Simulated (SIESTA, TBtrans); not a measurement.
## Transport through 9 atomic layers of AlAs(001), As-terminated, between Au(100) leads (relaxed at zero bias, lead layers held)

A study of how the conductance of 9 atomic layers of AlAs(001), As-terminated, between Au(100) leads (relaxed at zero bias, lead layers held) changes with the level of theory. The current runs along the third cell vector; the first and last atoms are layers of the leads.

Calculated with SIESTA 5.4.2 and TBtrans 5.4.2; PBE, numerical atomic orbitals (DZP), PseudoDojo norm-conserving files converted to PSML; other levels are named step by step, in the first sound run; inputs show where later runs differ.

Report form: the programs' logs are mostly left out.

**1. Set-up**

The cell holds 35 atoms: 26 Au, 5 As and 4 Al. Cell: a = 4.170 Å, b = 4.170 Å, c = 39.385 Å, α = 90.0°, β = 90.0°, γ = 90.0°. Regions: left electrode layer, 8 atoms (8 Au); scattering region, 19 atoms (10 Au, 5 As and 4 Al); right electrode layer, 8 atoms (8 Au). The structure's axis is c.

**2. Relaxing the channel**

The cell was put together by a script, and a conductance hangs on how the channel binds, so the channel relaxes first, in a cell of fixed length. The input lists the atoms that are held; the electrode layers are among them, since they must match the electrode run.

RELAX.fdf

```
SystemLabel RELAX
NumberOfAtoms 35
NumberOfSpecies 3
%block ChemicalSpeciesLabel
  1 79 Au
  2 33 As
  3 13 Al
%endblock ChemicalSpeciesLabel
LatticeConstant 1.0 Ang
%block LatticeVectors
  4.170000 0.000000 0.000000
  0.000000 4.170000 0.000000
  0.000000 0.000000 39.384954
%endblock LatticeVectors
AtomicCoordinatesFormat Ang
%block AtomicCoordinatesAndAtomicSpecies
  0.000000 0.000000 1.042500 1
  2.085000 2.085000 1.042500 1
  2.085000 0.000000 3.127500 1
  0.000000 2.085000 3.127500 1
  0.000000 0.000000 5.212500 1
  2.085000 2.085000 5.212500 1
  2.085000 0.000000 7.297500 1
  0.000000 2.085000 7.297500 1
  0.000000 0.000000 9.382500 1
  2.085000 2.085000 9.382500 1
  2.085000 0.000000 11.467500 1
  0.000000 2.085000 11.467500 1
  0.000000 0.000000 13.070521 2
  2.085000 0.000000 14.465385 3
  2.085000 2.085000 15.860249 2
  0.000000 2.085000 17.255113 3
  0.000000 0.000000 18.649977 2
  2.085000 0.000000 20.044841 3
  2.085000 2.085000 21.439705 2
  0.000000 2.085000 22.834569 3
  0.000000 0.000000 24.229434 2
  2.085000 0.000000 25.832454 1
  0.000000 2.085000 25.832454 1
  0.000000 0.000000 27.917454 1
  2.085000 2.085000 27.917454 1
  2.085000 0.000000 30.002454 1
  0.000000 2.085000 30.002454 1
  0.000000 0.000000 32.087454 1
  2.085000 2.085000 32.087454 1
  2.085000 0.000000 34.172454 1
  0.000000 2.085000 34.172454 1
  0.000000 0.000000 36.257454 1
  2.085000 2.085000 36.257454 1
  2.085000 0.000000 38.342454 1
  0.000000 2.085000 38.342454 1
%endblock AtomicCoordinatesAndAtomicSpecies
XC.Functional GGA
XC.Authors PBE
PAO.BasisSize DZP
PAO.EnergyShift 0.01 Ry
PAO.SplitNorm 0.15
Mesh.Cutoff 200 Ry
ElectronicTemperature 1200 K
Spin non-polarized
MaxSCFIterations 100
SCF.MustConverge false
SCF.DM.Tolerance 0.001
SCF.H.Tolerance 0.01 eV
SCF.Mixer.Method Pulay
SCF.Mixer.Weight 0.1
SCF.Mixer.History 8
WriteMullikenPop 1
%block kgrid.MonkhorstPack
  3 0 0 0.0
  0 3 0 0.0
  0 0 1 0.0
%endblock kgrid.MonkhorstPack
MD.TypeOfRun Broyden
MD.Steps 14
MD.MaxForceTol 0.1 eV/Ang
MD.MaxDispl 0.15 Ang
Geometry.Must.Converge false
WriteForces true
WriteMDXmol true
%block Geometry.Constraints
  atom [1 -- 8]
  atom [28 -- 35]
%endblock Geometry.Constraints
```

Started as:

```console
$ OMP_NUM_THREADS=1 mpirun -n 4 siesta RELAX.fdf > relax.out
```

It took 4.9 min on 4 MPI ranks of Arm Neoverse V1, shared host; peak memory 1 GiB.

Relaxation path:

```
step  energy less that of the first step (eV)
   1                                   0.0000
   2                                  -0.0990
   3                                  -0.2626
   4                                  -0.3220
   5                                  -0.3532
   6                                  -0.3639
```

The atoms that moved most (Å):

```
atom     dx     dy      dz  length
Au23  0.000  0.000   0.206   0.206
Au11  0.000  0.000  -0.204   0.204
As13  0.000  0.000   0.106   0.106
As21  0.000  0.000  -0.106   0.106
Au25  0.000  0.000   0.087   0.087
Au12  0.000  0.000   0.079   0.079
Au22  0.000  0.000  -0.077   0.077
Au10  0.000  0.000  -0.071   0.071
```

Final coordinates:

```cif
data_structure
_symmetry_space_group_name_H-M 'P 1'
_symmetry_Int_Tables_number 1
_cell_length_a 4.1700
_cell_length_b 4.1700
_cell_length_c 39.3850
_cell_angle_alpha 90.000
_cell_angle_beta 90.000
_cell_angle_gamma 90.000
_cell_volume 684.86
loop_
_atom_site_label
_atom_site_type_symbol
_atom_site_fract_x
_atom_site_fract_y
_atom_site_fract_z
_atom_site_occupancy
Au1 Au 0.00000 0.00000 0.02647 1
Au2 Au 0.50000 0.50000 0.02647 1
Au3 Au 0.50000 0.00000 0.07941 1
Au4 Au 0.00000 0.50000 0.07941 1
Au5 Au 0.00000 0.00000 0.13235 1
Au6 Au 0.50000 0.50000 0.13235 1
Au7 Au 0.50000 0.00000 0.18529 1
Au8 Au 0.00000 0.50000 0.18529 1
Au9 Au 0.00000 0.00000 0.23705 1
Au10 Au 0.50000 0.50000 0.23643 1
Au11 Au 0.50000 0.00000 0.28598 1
Au12 Au 0.00000 0.50000 0.29318 1
As13 As 0.00000 0.00000 0.33457 1
Al14 Al 0.50000 0.00000 0.36872 1
As15 As 0.50000 0.50000 0.40334 1
Al16 Al 0.00000 0.50000 0.43845 1
As17 As 0.00000 0.00000 0.47352 1
Al18 Al 0.50000 0.00000 0.50859 1
As19 As 0.50000 0.50000 0.54373 1
Al20 Al 0.00000 0.50000 0.57834 1
As21 As 0.00000 0.00000 0.61250 1
Au22 Au 0.50000 0.00000 0.65394 1
Au23 Au 0.00000 0.50000 0.66112 1
Au24 Au 0.00000 0.00000 0.71033 1
Au25 Au 0.50000 0.50000 0.71103 1
Au26 Au 0.50000 0.00000 0.76276 1
Au27 Au 0.00000 0.50000 0.76282 1
Au28 Au 0.00000 0.00000 0.81471 1
Au29 Au 0.50000 0.50000 0.81471 1
Au30 Au 0.50000 0.00000 0.86765 1
Au31 Au 0.00000 0.50000 0.86765 1
Au32 Au 0.00000 0.00000 0.92059 1
Au33 Au 0.50000 0.50000 0.92059 1
Au34 Au 0.50000 0.00000 0.97353 1
Au35 Au 0.00000 0.50000 0.97353 1
```

Numbers from this step:

```yaml
free_energy: -119496.4676 eV
fermi_energy: -2.174 eV
orbitals: 636
largest_force_component_on_a_free_atom: 0.08306 eV/Å
geometry_steps: 7
```

The path lists 6 of the run's 7 geometries; the energy of the last one is missing from the table. From the first geometry to the last the energy changes by -0.372 eV.

**3. One principal layer of the lead**

This step: PBE, numerical atomic orbitals (DZP), PseudoDojo norm-conserving files converted to PSML; periodic bulk run (SIESTA 5.4.2).

System of this step: principal layer of the lead. The cell holds 8 atoms: 8 Au. Cell: a = 4.170 Å, b = 4.170 Å, c = 8.340 Å, α = 90.0°, β = 90.0°, γ = 90.0°. The structure's axis is c.

First the electrode alone: a periodic run of one principal layer, saved for the self-energies. Its Fermi level is the reference for all that follows.

ELEC.fdf

```
SystemLabel ELEC
NumberOfAtoms 8
NumberOfSpecies 3
%block ChemicalSpeciesLabel
  1 79 Au
  2 33 As
  3 13 Al
%endblock ChemicalSpeciesLabel
LatticeConstant 1.0 Ang
%block LatticeVectors
  4.170000 0.000000 0.000000
  0.000000 4.170000 0.000000
  0.000000 0.000000 8.340000
%endblock LatticeVectors
AtomicCoordinatesFormat Ang
%block AtomicCoordinatesAndAtomicSpecies
  0.000000 0.000000 1.042500 1
  2.085000 2.085000 1.042500 1
  2.085000 0.000000 3.127500 1
  0.000000 2.085000 3.127500 1
  0.000000 0.000000 5.212500 1
  2.085000 2.085000 5.212500 1
  2.085000 0.000000 7.297500 1
  0.000000 2.085000 7.297500 1
%endblock AtomicCoordinatesAndAtomicSpecies
XC.Functional GGA
XC.Authors PBE
PAO.BasisSize DZP
PAO.EnergyShift 0.01 Ry
PAO.SplitNorm 0.15
Mesh.Cutoff 300 Ry
ElectronicTemperature 300 K
Spin non-polarized
MaxSCFIterations 200
SCF.MustConverge true
SCF.DM.Tolerance 0.0001
SCF.H.Tolerance 0.001 eV
SCF.Mixer.Method Pulay
SCF.Mixer.Weight 0.05
SCF.Mixer.History 10
WriteMullikenPop 1
%block kgrid.MonkhorstPack
  6 0 0 0.0
  0 6 0 0.0
  0 0 12 0.0
%endblock kgrid.MonkhorstPack
Diag.ParallelOverK true
TS.HS.Save true
TS.DE.Save true
```

Started as:

```console
$ OMP_NUM_THREADS=1 mpirun -n 4 siesta ELEC.fdf > periodic.lead.out
```

The job ended after 21 s (4 MPI ranks; peak memory 0.78 GiB).

This step gave:

| Quantity | Value |
| --- | --- |
| free energy | -32251.8585 eV |
| Fermi energy | -1.556 eV |
| orbitals | 152 |
| largest coupling past the next principal layer | 0 eV |

SIESTA lists orbital radii in bohr. The longest on the lead's atoms, 6.13 bohr, is 3.24 Å, so two such orbitals overlap up to 6.49 Å; the nearest atoms of layers two apart are 10.63 Å apart. The projectors of the pseudopotentials let the Hamiltonian reach a little farther than the overlap.

The open system couples each principal layer to its neighbours alone. The stored Hamiltonian has no element past the next layer.

**4. The junction at zero bias, case PBE, DZP, periodic**

This step: PBE, numerical atomic orbitals (DZP), PseudoDojo norm-conserving files converted to PSML; periodic run of the junction (SIESTA 5.4.2).

System of this step: 9 atomic layers of AlAs(001), As-terminated, between Au(100) leads as built, then relaxed. The cell holds 35 atoms: 26 Au, 5 As and 4 Al. Its edges and angles: a = 4.170 Å, b = 4.170 Å, c = 39.385 Å, α = 90.0°, β = 90.0°, γ = 90.0°. Regions: left electrode layer, 8 atoms (8 Au); scattering region, 19 atoms (10 Au, 5 As and 4 Al); right electrode layer, 8 atoms (8 Au). The structure's axis is c.

The junction runs as a periodic cell, and its Hamiltonian is saved for the transmission.

DEV.fdf

```
SystemLabel DEV
NumberOfAtoms 35
NumberOfSpecies 3
%block ChemicalSpeciesLabel
  1 79 Au
  2 33 As
  3 13 Al
%endblock ChemicalSpeciesLabel
LatticeConstant 1.0 Ang
%block LatticeVectors
  4.170000 0.000000 0.000000
  0.000000 4.170000 0.000000
  0.000000 0.000000 39.384954
%endblock LatticeVectors
AtomicCoordinatesFormat Ang
%block AtomicCoordinatesAndAtomicSpecies
  0.000000 0.000000 1.042500 1
  2.085000 2.085000 1.042500 1
  2.085000 0.000000 3.127500 1
  0.000000 2.085000 3.127500 1
  0.000000 0.000000 5.212500 1
  2.085000 2.085000 5.212500 1
  2.085000 0.000000 7.297500 1
  0.000000 2.085000 7.297500 1
  -0.000000 -0.000000 9.336282 1
  2.085000 2.085000 9.311682 1
  2.085000 -0.000000 11.263143 1
  -0.000000 2.085000 11.546944 1
  0.000000 0.000000 13.176898 2
  2.085000 -0.000000 14.522052 3
  2.085000 2.085000 15.885661 2
  0.000000 2.085000 17.268445 3
  -0.000000 0.000000 18.649466 2
  2.085000 -0.000000 20.030836 3
  2.085000 2.085000 21.414629 2
  -0.000000 2.085000 22.777916 3
  0.000000 0.000000 24.123339 2
  2.085000 0.000000 25.755474 1
  0.000000 2.085000 26.038073 1
  0.000000 -0.000000 27.976344 1
  2.085000 2.085000 28.003993 1
  2.085000 -0.000000 30.041101 1
  -0.000000 2.085000 30.043744 1
  0.000000 0.000000 32.087454 1
  2.085000 2.085000 32.087454 1
  2.085000 0.000000 34.172454 1
  0.000000 2.085000 34.172454 1
  0.000000 0.000000 36.257454 1
  2.085000 2.085000 36.257454 1
  2.085000 0.000000 38.342454 1
  0.000000 2.085000 38.342454 1
%endblock AtomicCoordinatesAndAtomicSpecies
XC.Functional GGA
XC.Authors PBE
PAO.BasisSize DZP
PAO.EnergyShift 0.01 Ry
PAO.SplitNorm 0.15
Mesh.Cutoff 300 Ry
ElectronicTemperature 300 K
Spin non-polarized
MaxSCFIterations 200
SCF.MustConverge true
SCF.DM.Tolerance 0.0001
SCF.H.Tolerance 0.001 eV
SCF.Mixer.Method Pulay
SCF.Mixer.Weight 0.05
SCF.Mixer.History 10
WriteMullikenPop 1
%block kgrid.MonkhorstPack
  6 0 0 0.0
  0 6 0 0.0
  0 0 2 0.0
%endblock kgrid.MonkhorstPack
%block TS.Elecs
  Left
  Right
%endblock TS.Elecs
%block TS.Elec.Left
  HS ELEC.TSHS
  DM-init bulk
  chemical-potential Left
  semi-inf-direction -A3
  electrode-position 1
  bulk true
  Eta 0.0001 eV
  Out-of-core true
  tbt.Out-of-core false
%endblock TS.Elec.Left
%block TS.Elec.Right
  HS ELEC.TSHS
  DM-init bulk
  chemical-potential Right
  semi-inf-direction +A3
  electrode-position end -1
  bulk true
  Eta 0.0001 eV
  Out-of-core true
  tbt.Out-of-core false
%endblock TS.Elec.Right
%block TS.ChemPots
  Left
  Right
%endblock TS.ChemPots
%block TS.ChemPot.Left
  mu V/2
  contour.eq
    begin
      C-Left
      T-Left
    end
%endblock TS.ChemPot.Left
%block TS.Contour.C-Left
  part circle
  from -130.0 eV + V/2 to -10 kT + V/2
  points 40
  method g-legendre
%endblock TS.Contour.C-Left
%block TS.Contour.T-Left
  part tail
  from prev to inf
  points 10
  method g-fermi
%endblock TS.Contour.T-Left
%block TS.ChemPot.Right
  mu -V/2
  contour.eq
    begin
      C-Right
      T-Right
    end
%endblock TS.ChemPot.Right
%block TS.Contour.C-Right
  part circle
  from -130.0 eV - V/2 to -10 kT - V/2
  points 40
  method g-legendre
%endblock TS.Contour.C-Right
%block TS.Contour.T-Right
  part tail
  from prev to inf
  points 10
  method g-fermi
%endblock TS.Contour.T-Right
TS.Elecs.Neglect.Principal true
TS.Contours.Eq.Pole 2.5 eV
%block TS.Contours.nEq
  neq
%endblock TS.Contours.nEq
%block TS.Contour.nEq.neq
  part line
  from -|V|/2 - 5 kT to |V|/2 + 5 kT
  delta 0.02 eV
  method mid-rule
%endblock TS.Contour.nEq.neq
Diag.ParallelOverK true
SaveElectrostaticPotential true
DM.UseSaveDM true
SolutionMethod diagon
TS.HS.Save true
```

Started as:

```console
$ OMP_NUM_THREADS=1 mpirun -n 4 siesta DEV.fdf > periodic.scf0.out
```

It took 6 min on 4 MPI ranks; peak memory 1.4 GiB.

This step gave:

* free energy: -119497.7116 eV
* Fermi energy: -2.260 eV
* orbitals: 636
* lead step: -0.02243 eV

This run is periodic; the leads' self-energies come in only at the next step. Counted from each run's Fermi level, the end layer's on-site energies lie 0.022 eV from those of the bulk electrode, a small step on average.

**5. T(E) at 0 V, case PBE, DZP, periodic**

This step: PBE, numerical atomic orbitals (DZP), PseudoDojo norm-conserving files converted to PSML; Hamiltonian of the periodic cell between leads' self-energies (TBtrans 5.4.2).

T(E) comes from the Green function of the saved Hamiltonian with both leads attached, energy by energy.

TBT.fdf

```
TS.Voltage 0 eV
TBT.HS DEV.TSHS
%block TBT.k
  12 0 0 0.0
  0 12 0 0.0
  0 0 1 0.0
%endblock TBT.k
%block TBT.Contour.line
  from -1.02 eV to 1.02 eV
  delta 0.04 eV
  method mid-rule
%endblock TBT.Contour.line
TBT.T.Bulk true
TBT.DOS.Gf true
TBT.T.Eig 0
TBT.Elecs.Eta 0.0001 eV
%include DEV.fdf
```

Started as:

```console
$ OMP_NUM_THREADS=1 mpirun -n 4 tbtrans TBT.fdf > periodic.tbt0.out
```

The job ended after 6.2 min (4 MPI ranks; peak memory 0.22 GiB).

This step gave:

* transmission at the Fermi level: 0.02093
* open channels of the lead: 1.923
* conductance: 0.02260 G₀
* conductance per area: 1.01e13 S/m²

One spin. Transmission against energy, zero at the Fermi level:

energy (eV), transmission and a bar from the least value:
```
   -1.000      0.063 ################
   -0.960      0.055 #############
   -0.880      0.046 ##########
   -0.840      0.040 #######
   -0.800      0.032 #####
   -0.720      0.024 #
   -0.680      0.022 #
   -0.640      0.022 #
   -0.560      0.023 #
   -0.520      0.024 ##
   -0.440      0.025 ##
   -0.400      0.032 ####
   -0.360      0.047 ##########
   -0.280      0.033 #####
   -0.240      0.032 ####
   -0.200      0.038 #######
   -0.160      0.049 ###########
   -0.120      0.031 ####
   -0.080      0.025 ##
   -0.040      0.025 ##
    0.000      0.021 
    0.040      0.020 
    0.080      0.022 #
    0.120      0.033 #####
    0.200      0.026 ##
    0.240      0.037 ######
    0.280      0.036 ######
    0.320      0.048 ##########
    0.360      0.035 ######
    0.400      0.031 ####
    0.440      0.030 ####
    0.520      0.032 ####
    0.560      0.033 #####
    0.640      0.039 #######
    0.680      0.044 #########
    0.720      0.052 ############
    0.800      0.064 ################
    0.840      0.073 ####################
    0.880      0.083 #######################
    0.920      0.101 ##############################
    0.960      0.093 ###########################
    1.000      0.086 ########################
```

At the mean Fermi level; k in fractions of b1, b2. Transmission by k, the first 40 of 74 rows:

```
      k1       k2    weight         t
 -0.4167        0   0.01389   0.09237
 -0.3333        0   0.01389   0.06817
   -0.25        0   0.01389   0.06228
 -0.1667        0   0.01389   0.04869
-0.08333        0   0.01389   0.08189
       0        0  0.006944    0.2356
     0.5        0  0.006944    0.1169
 -0.4167  0.08333   0.01389   0.02079
 -0.3333  0.08333   0.01389   0.01373
   -0.25  0.08333   0.01389  0.007836
 -0.1667  0.08333   0.01389   0.02967
-0.08333  0.08333   0.01389   0.04878
       0  0.08333   0.01389   0.08155
 0.08333  0.08333   0.01389   0.04878
  0.1667  0.08333   0.01389   0.02967
    0.25  0.08333   0.01389  0.007836
  0.3333  0.08333   0.01389   0.01373
  0.4167  0.08333   0.01389   0.02079
     0.5  0.08333   0.01389   0.02662
 -0.4167   0.1667   0.01389   6.07e-4
 -0.3333   0.1667   0.01389   0.00209
   -0.25   0.1667   0.01389  0.003999
 -0.1667   0.1667   0.01389  0.005734
-0.08333   0.1667   0.01389    0.0315
       0   0.1667   0.01389   0.04752
 0.08333   0.1667   0.01389    0.0315
  0.1667   0.1667   0.01389  0.005734
    0.25   0.1667   0.01389  0.003999
  0.3333   0.1667   0.01389   0.00209
  0.4167   0.1667   0.01389   6.07e-4
     0.5   0.1667   0.01389  0.003181
 -0.4167     0.25   0.01389  0.007059
 -0.3333     0.25   0.01389  0.003824
   -0.25     0.25   0.01389   4.18e-4
 -0.1667     0.25   0.01389  0.003978
-0.08333     0.25   0.01389  0.007748
       0     0.25   0.01389   0.06211
 0.08333     0.25   0.01389  0.007748
  0.1667     0.25   0.01389  0.003978
    0.25     0.25   0.01389   4.18e-4
```

Mulliken DOS an atom, one spin over height of the atomic layer and energy from the Fermi level.

Ten even steps from '_' (0.017 states/eV) to '@' (0.282 states/eV), each cell a mean:
```
==------..::......------====
====----....__....------====
==----::....__....::----====
==----::__________::----====
==----::__________..----====
==----..__________..----====
======..__________..========
++++@@::__________::@@++++++
==++@@::__________::@@++====
====##::________..::@@++====
====**::__________..++==--==
==++##::..______..::##++==++
==++##::..______..::@@**==++
++++##....______..::##++++==
==++%%::..______..::%%++====
++++%%::..______..::%%++====
====**....______....**======
====++....______....++======
==++**....______....**++====
++++**....______..::##**++==
++**##::..______..::##**++==
++++**....______..::**++++++
```
Columns: height of the atomic layer (Å) from 9.32 to 30.0 (not evenly spaced); rows upwards: energy from the Fermi level (eV) from -1 to 1.

One spin. The open channels of the lead by energy, zero at the Fermi level:

```
energy (eV)  open channels of the lead
     -1.000                       1.62
     -0.960                       1.62
     -0.880                       1.56
     -0.840                       1.62
     -0.800                       1.62
     -0.720                       1.67
     -0.680                       1.67
     -0.640                       1.70
     -0.560                       1.70
     -0.520                       1.76
     -0.440                       1.78
     -0.400                       1.78
     -0.360                       1.78
     -0.280                       1.81
     -0.240                       1.81
     -0.200                       1.81
     -0.120                       1.87
     -0.080                       1.92
     -0.040                       1.92
      0.000                       1.92
      0.040                       1.92
      0.080                       1.87
      0.120                       1.87
      0.200                       1.92
      0.240                       1.92
      0.280                       1.92
      0.360                       1.98
      0.400                       1.98
      0.440                       1.98
      0.520                       1.92
      0.560                       1.98
      0.640                       1.98
      0.680                       1.98
      0.720                       2.01
      0.800                       2.06
      0.840                       2.06
      0.880                       2.06
      0.960                       2.09
      1.000                       2.15
```

One spin; device region. Table of density of states, device by energy, zero at the Fermi level; read off at these points:

energy (eV), density of states, device (states/eV) and a bar from the least value:
```
   -1.000       2.42 ###############
   -0.920       2.29 ############
   -0.880       2.31 #############
   -0.840       3.11 ##############################
   -0.800       2.31 #############
   -0.720       2.12 #########
   -0.640       2.03 #######
   -0.600       1.98 ######
   -0.520       1.99 ######
   -0.440       2.31 #############
   -0.360       2.46 ################
   -0.320       2.27 ############
   -0.240       2.35 #############
   -0.160       2.20 ##########
   -0.120       2.57 ##################
   -0.040       2.36 ##############
    0.000       1.94 #####
    0.040       1.87 ###
    0.120       2.30 ############
    0.160       2.20 ##########
    0.240       2.46 ################
    0.280       2.78 #######################
    0.320       2.73 ######################
    0.360       2.07 ########
    0.440       1.78 #
    0.520       1.72 
    0.600       1.72 
    0.640       1.73 
    0.720       1.76 #
    0.800       1.83 ##
    0.880       1.94 #####
    0.920       2.14 #########
    1.000       1.93 ####
```

The conductance is 0.0226 G0. By hand: With G0 = 2e²/h = 77.48 µS, G = 0.0226 × 77.48 µS = 1.75 µS, a resistance of 571 kΩ a cell. Per area that is a resistance of 0.0993 Ω µm². The largest transmission lies at normal incidence, 0.24.

[end of part 1 of 2]

[Logs are printed without paths, hosts, clocks, repeated set-up lines and the standing remarks that a program may print on its own settings, such as how far it seeks lower states.]

[Hosts, paths, dates, database ids (printed as entryN), source tags and the programs' standing remarks are cut or masked in the printed files.]
